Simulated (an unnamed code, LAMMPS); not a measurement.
# Ionic liquid ethylpyridinium methanesulfonate with water at 300 K (87 atoms): cost and accuracy of settings, part 3 of 3

Aim: see how far forces, energy, pressure and gap of ionic liquid ethylpyridinium methanesulfonate with water at 300 K (87 atoms) move when the settings change, and what each change costs. A setting counts as converged where the r.m.s. difference of forces stays under 1 % of the r.m.s. force.

unnamed code; Kohn-Sham DFT, PBE+D4, PAW (set soft_2), plane waves.

The cell: 24 C, 3 N, 45 H, 3 S and 12 O. The network of contacts between molecules at the start is that of the classical potential that made the cell. The density was typed from a rule of thumb and may lie off the real one at this temperature. Sampling is at Γ alone, for a cell whose shortest periodic width is 10 Å.

So far. Step 8 (Support functions high): The refusal is over memory: the job needs 8.74 GiB where 8.00 GiB were allowed. Step 9 (Changed: basis.ecutwfc = "33.1 Ry"): Forces differ from the reference by 2.7 meV/Å r.m.s., 0.33 % of their size, within a tolerance of 1 %; the energy by -2.0 meV/atom.

## 11. What the reference run shows

The comparisons rest on this run, so its electronic structure is set out here.

Neighbours are counted within 1.34 Å (H-C), 1.21 Å (H-O), 1.85 Å (C-C), 1.79 Å (C-N), 2.17 Å (C-S), 1.88 Å (O-S).

Length of the force by element and coordination:

```
element  coordination  atoms  mean length of the force (eV/Å)  spread  least   most
      C           all     24                             1.56   0.596  0.648   2.80
      C             3     15                             1.48   0.515  0.669   2.80
      C             4      9                             1.68   0.693  0.648   2.75
      H           all     45                             1.01   0.507  0.221   2.52
      N           all      3                             1.68   0.740  0.636   2.25
      O           all     12                             1.33   0.957  0.350   3.23
      O             1      9                             1.61   0.948  0.477   3.23
      O             2      3                            0.481  0.0951  0.350  0.575
      S           all      3                             1.83   0.981  0.912   3.19
```

Löwdin charges by element and coordination (they lack the spilled electrons, 0.048 e an atom on average):

```
element  coordination  atoms  mean charge (e)  spread   least    most
      C           all     24           -0.179   0.236  -0.689   0.088
      C             3     15          -0.0317  0.0647  -0.121   0.088
      C             4      9           -0.425   0.210  -0.689  -0.134
      H           all     45            0.236   0.058   0.181   0.381
      N           all      3            0.104  0.0084  0.0925   0.112
      O           all     12           -0.801  0.0303  -0.837  -0.751
      O             1      9           -0.814  0.0231  -0.837  -0.759
      O             2      3           -0.762  0.0082  -0.771  -0.751
      S           all      3             2.37  0.0321    2.33    2.41
```

Density of states as counts of states in windows of 1 eV (from the Fermi level), total and the larger projections:

```
from (eV)  to (eV)  total   C p   O p  H s  N p  C s
      -18      -17    0.0   0.0   0.0  0.0  0.0  0.0
      -17      -16    6.0   1.3   0.0  0.5  0.3  3.5
      -16      -15    5.3   0.6   0.0  0.5  0.9  3.1
      -15      -14    6.6   0.7   0.0  1.3  0.7  3.7
      -14      -13    2.0   0.0   0.0  0.4  0.0  0.9
      -13      -12    5.0   0.4   0.1  1.1  0.2  2.1
      -12      -11   11.1   4.0   0.0  1.5  1.5  3.6
      -11      -10    6.0   2.1   0.0  1.4  0.6  1.7
      -10       -9    1.2   0.2   0.4  0.2  0.0  0.1
       -9       -8   14.6   6.5   1.5  2.5  0.7  1.2
       -8       -7   12.9   5.3   1.9  2.7  1.3  0.9
       -7       -6   24.9  11.3   3.7  4.7  2.4  0.6
       -6       -5   19.3   6.7   5.5  3.1  0.2  0.1
       -5       -4   30.8  17.4   3.8  7.4  0.8  0.2
       -4       -3   16.0   7.1   3.8  3.8  0.6  0.1
       -3       -2   22.1   8.4  11.1  0.6  0.9  0.1
       -2       -1   18.6   2.2  14.9  0.6  0.0  0.1
       -1        0   13.0   0.6  11.9  0.1  0.0  0.1
        0        1    0.6   0.0   0.6  0.0  0.0  0.0
        1        2    3.1   2.2   0.0  0.1  0.7  0.0
        2        3    6.7   5.6   0.0  0.1  0.7  0.0
        3        4    2.3   2.1   0.0  0.0  0.0  0.0
        4        5    2.1   0.2   0.0  1.1  0.0  0.3
```

With fixed occupations the program's Fermi level is the highest filled level; weight inside the gap is the broadening of levels at its edges.

Between -23 and -18 eV lie 30 more states.

The levels nearest the highest filled one (over half full), pooled over k-points and spins:

```
level less the highest filled one (eV)  occupation
                                -0.922           2
                                -0.820           2
                                -0.711           2
                                -0.695           2
                                -0.378           2
                                     0           2
                                  1.96           0
                                  2.01           0
                                  2.37           0
                                  2.91           0
                                  3.01           0
                                  3.09           0
```

Electrostatic potential energy in the ab plane at fractional z = 0.374, with atoms of C and H and S and O within 0.2 Å of it. With pseudopotentials it is smooth inside the atoms' cores, unlike the true potential.

Values in eV, 13 rows by 16 columns, each cell a mean:
```
  5   5   5   6   6   6   6   6   5   5   4   1   3   5   5   5
  3 -14  -1   3   5   6   6   6   6   5   4 -12 -13   4   6   5
  3 -15 -26 -14   1   5   6   6   6   5   5   0   0   5   6   6
  5   1 -15 -16 -16   3   5   5   5   5   5   5   5   5   6   6
  6   5   4   4   4   5   5   5   4   3   5   5   5   5   6   6
  6   6   6   6   6   6   5   4  -5 -10   2   4   4   5   5   6
  5   4   5   6   6   6   5   1 -29 -37  -8  -4 -19   1   6   6
 -7 -18  -7   2   5   6   5   2  -5 -10 -10 -15  -9   3   6   2
-30 -34 -31 -22  -4   5   5   5   5   3 -10 -11   3   5   5  -1
-16 -27 -13  -2   2 -10  -8   3   6   5  -3  -3   4   5   4   1
-36 -20   2   5   5  -6 -31 -30   2   6   5   5   5   4  -1 -11
-23 -10   4   5   6   3 -19 -19   4   6   6   5   4   4   2  -4
  4   5   5   6   6   4  -1   3   6   6   5   4   4   5   5   5
```
Columns run along a (9.7 Å; values clipped at the 3rd and 97th percentile), rows up along b (9.7 Å). Atoms in or near the plane, at fractional coordinates: C at (0.56, 0.49), H at (0.77, 0.46), H at (0.68, 0.31), H at (0.74, 0.86), C at (0.03, 0.16), S at (0.08, 0.33), H at (0.25, 0.73), H at (0.09, 0.84), O at (0.43, 0.16), H at (0.36, 0.23).

ELF in the ab plane at fractional z = 0.374, with atoms of C and H and S and O within 0.2 Å of it. It is the smooth field of the valence electrons, not physical close to the nuclei.

Ten even steps from '_' (0.01 × 1e-1) to '@' (9.98 × 1e-1), each cell a mean:
```
______________..::::..________--++==--======::________
__::====::____..::==--..______==++==++####**--________
**@@@@@@##--____..::--::______..::==##@@@@@@##..______
%%@@@@@@%%++--..____....________..--%%@@@@@@%%::____..
**@@@@@@##**##**::________________..**@@@@@@++______..
::++##**==##@@@@##::________________..==++==..________
..--++****%%@@@@@@++__________________________________
::++##**++##@@@@%%==______::====--..__________________
..==**++----++**==..____..++%%@@%%==__________________
____..::..______________::++%%@@%%++..____..__________
______________________..::++##%%##==....==##--________
____________________..==++**==::====--++@@@@##..____..
::......__......____::##%%%%++::++##++%%@@@@%%..__::--
==----------++++::__..##@@%%##++****++##@@@@++__::++++
**++====++**####++..__--####==--==++****##**::__==****
**--__--####%%%%**..____....____--%%@@%%**::____==++++
====::--####%%%%==......________++@@@@@@%%::____..::--
**%%%%++==++**++::++##++==--..__::%%@@@@##..______..::
##%%%%++....::..--%%@@######**..__::++++::____--++++++
----++==..______--##%%++**%%%%==____________::##@@@@##
----++++::______::++##++**%%##==____________..##@@@@##
******++::______..==##%%##**==..______..::..__::******
==++==--..________--**##++::________..--**++..__..::--
......______________..::..______::::::==++**--________
```
Columns run along a (9.7 Å), rows up along b (9.7 Å). Atoms in or near the plane, at fractional coordinates: C at (0.56, 0.49), H at (0.77, 0.46), H at (0.68, 0.31), H at (0.74, 0.86), C at (0.03, 0.16), S at (0.08, 0.33), H at (0.25, 0.73), H at (0.09, 0.84), O at (0.43, 0.16), H at (0.36, 0.23).

Mean Löwdin charges: C -0.18, H +0.24, N +0.10, O -0.80, S +2.37 e (they miss 1.7 % of the electrons, so they add up to more than the cell's charge). The largest share in the top eV of filled states is O p (94 % of the projected weight), and in the lowest eV of empty states C p (79 % of the projected weight).

## 12. Structure statistics

These statistics describe the geometry on which the runs were made.

Density 1.19 g/cm³, 10.65 Å³ an atom.

g(r), total and by pair (bins of 0.2 Å):

```
r (Å)  total   H-H    H-C   H-O   H-N   H-S   C-C
 0.90   0.41  0.00   0.00  2.87  0.00  0.00  0.00
 1.10   3.39  0.00  11.22  1.30  0.00  0.00  0.00
 1.30   0.94  0.00   0.00  0.00  0.00  0.00  8.10
 1.50   0.67  0.00   0.00  0.00  0.00  0.00  1.65
 1.70   0.76  1.96   0.00  0.96  0.00  0.00  0.00
 1.90   0.28  0.83   0.00  0.20  0.70  0.00  0.00
 2.10   1.08  0.42   2.39  0.29  6.80  0.00  0.00
 2.30   0.88  1.10   0.48  0.37  0.00  4.09  2.07
 2.50   1.20  1.66   0.38  0.74  0.41  0.46  1.92
 2.70   0.89  1.05   0.38  2.15  1.12  0.35  0.87
 2.90   0.67  0.81   0.36  1.56  0.67  0.66  0.16
 3.10   0.81  0.98   0.66  1.56  0.00  1.14  0.13
 3.30   1.18  0.73   1.91  1.25  2.00  1.24  0.60
 3.50   0.90  1.04   0.98  0.96  0.69  1.74  0.42
 3.70   0.86  1.01   0.74  0.65  0.61  0.39  1.12
 3.90   1.04  0.89   1.10  1.21  0.72  1.40  0.75
 4.10   1.04  1.08   0.98  1.30  0.80  1.62  1.00
 4.30   0.99  1.00   1.05  0.84  1.03  0.89  0.83
 4.50   1.07  1.01   1.04  1.17  0.93  1.22  1.46
 4.70   1.03  0.97   1.18  1.17  0.73  0.98  1.09
```

Bonds by pair of elements; cutoffs follow the first minimum of g(r), held within bounds set by covalent radii, and pairs that aren't listed don't count as bonded:

```
pair A-B  cutoff (Å)  bonds  mean length (Å)  spread (Å)  shortest (Å)  B about A  A about B
     H-C        1.34     39             1.09        0.03          1.03      0.867       1.62
     H-O        1.21      6                1           0             1      0.133        0.5
     C-C        1.85     15             1.41       0.061          1.35       1.25       1.25
     C-N        1.79      9              1.4       0.068          1.33      0.375          3
     C-S        2.17      3             1.74        0.02          1.72      0.125          1
     O-S        1.88      9             1.46       0.018          1.43       0.75          3
```

How many atoms have how many bonded neighbours:

```
element  mean   1  2   3  4
      C  3.38   0  0  15  9
      H     1  45  0   0  0
      N     3   0  0   3  0
      O  1.25   9  3   0  0
      S     4   0  0   0  3
```

Bond angles (no mean is given where the spread exceeds 20°):

```
angle  count  mean (°)  spread (°)
C-C-H     39       117         6.8
H-C-H     21       110         4.9
H-C-N     12       112         3.7
C-C-C      9       119         1.8
C-S-O      9       103         2.9
```

Bond length by coordination (bonds to H left out):

```
element  coordination  atoms  mean bond length (Å)
      C             3     15                  1.37
      C             4      9                  1.57
      O             1      9                  1.46
```

Rings of the network by King's shortest-path rule, up to 12 atoms, one path for each pair of neighbours; H, halogens, alkali and alkaline-earth atoms are left out, and the last column divides by all other atoms, bonded or not:

```
ring size (atoms)  rings  per network atom
                6      3             0.071
```

By these cutoffs 62 % of C atoms have 3, all H atoms have 1, all N atoms have 3 and 75 % of O atoms have 1 bonded neighbour. The C-C-H angle averages 117° with a spread of 7°. All rings counted have 6 atoms.

The surroundings of O74, which bears the longest force, nearest first, numbered as they follow in the input and with coordinates relative to it.

```
atom      x      y      z  distance (Å)  bonds  Löwdin charge (e)     Fx     Fy  Fz (eV/Å)
 O74   0.00   0.00   0.00          0.00      1              -0.82  -1.60   1.67       2.25
 S72   1.09  -0.67  -0.63          1.43      4               2.41  -0.40  -2.73      -1.60
 O75   2.11   0.17  -1.21          2.43      1              -0.81   2.22   1.89      -0.15
 C71   0.34  -1.36  -2.02          2.45      4              -0.69  -0.30  -2.69      -0.47
 O73   1.63  -1.86   0.01          2.47      1              -0.82   0.69  -0.02       1.49
 H78  -0.38  -0.68  -2.43          2.56      1               0.22  -0.18   0.62      -1.01
 H69  -0.85   1.89  -1.61          2.62      1               0.21   0.11   0.41      -0.80
 H14  -2.35  -0.01   1.19          2.63      1               0.24   0.76  -1.28       0.54
 H15  -1.44   2.19   0.64          2.70      1               0.22  -0.38  -0.08       0.17
 H35  -0.54   1.43   2.30          2.77      1               0.22   0.12  -0.57      -0.18
 H76  -0.25  -2.24  -1.64          2.79      1               0.22   0.32   0.53      -0.28
 H36  -0.37  -1.10   2.57          2.82      1               0.24  -0.34  -0.36      -0.26
```

The column of bonds counts only the pairs H-C within 1.34 Å, H-O within 1.21 Å, C-C within 1.85 Å, C-N within 1.79 Å, C-S within 2.17 Å, O-S within 1.88 Å; other neighbours, such as metal atoms beside each other in a compound, aren't counted, and periodic images can show an atom twice.

## 13. What came out

| Property | Result |
| --- | --- |
| free energy per atom | -200.0863 eV/atom |
| pressure | 1.949 GPa |
| r.m.s. force component | 0.8283 eV/Å |
| gap (highest filled to lowest empty level) | 1.957 eV |
| wall time of the 5 DFT runs | 32 s |

**Reading.** Tightening the reference moves its forces by 0.62 % with a cutoff of 600 eV, within the tolerance. No finished run tests a denser k-mesh on its own, so convergence there is open. The change to dispersion D3(BJ) moves the forces by 7.4 meV/Å r.m.s. (0.89 %).

In the run with charge +1 (smearing 0.025 eV, spin polarised): the cell holds a total moment of 0.998 μB. In the reference run: between filled and empty levels lie 1.96 eV (at Γ alone); a semilocal functional tends to put such gaps too low. In a disordered cell it changes from sample to sample and from frame to frame. By these cutoffs 62 % of C atoms have 3, all H atoms have 1, all N atoms have 3 and 75 % of O atoms have 1 bonded neighbour.

Caveats: In the spin-polarised runs the search for a state of lower energy was switched off. The force components of 0.83 eV/Å r.m.s. hold both thermal displacement and the mismatch between the potential that made the cell and DFT, above all in bond lengths inside molecules. The pressure of 1.9 GPa is that of one thermal frame, in which the classical model's bond lengths enter as well as the volume, without the kinetic term and with the strain of bonds inside molecules. Charged cells carry a uniform neutralising background, with no correction for images.

Measured cost of this study's runs, whether or not they are used above (H15C8SNO4, 87 atoms), on shared hosts:

| program | run | level | charge | k-mesh | cutoff | hardware | wall time |
| --- | --- | --- | --- | --- | --- | --- | --- |
| unnamed code | SCF and DOS | PBE+D4 | 0 | 1×1×1 | 420 eV | 4 threads of Intel Xeon 6975P-C (Granite Rapids) | 4.9 s |
| unnamed code | SCF and DOS | PBE+D3(BJ) | 0 | 1×1×1 | 420 eV | 4 threads of Intel Xeon 6975P-C (Granite Rapids) | 3.9 s |
| unnamed code | SCF and DOS | PBE+D4, spin-polarised | +1 | 1×1×1 | 420 eV | 4 threads of Intel Xeon 6975P-C (Granite Rapids) | 12 s |
| unnamed code | SCF and DOS | PBE+D4 | 0 | 1×1×1 | 600 eV | 4 threads of Intel Xeon 6975P-C (Granite Rapids) | 6.7 s |
| unnamed code | SCF and DOS | PBE+D4 | 0 | 1×1×1 | 450.3 eV | 4 threads of Intel Xeon 6975P-C (Granite Rapids) | 5.1 s |

[Logs are printed without paths, hosts, clocks, repeated set-up lines and the standing remarks that a program may print on its own settings, such as how far it seeks lower states.]

[Hosts, paths, dates, database ids (printed as entryN), source tags and the programs' standing remarks are cut or masked in the printed files.]
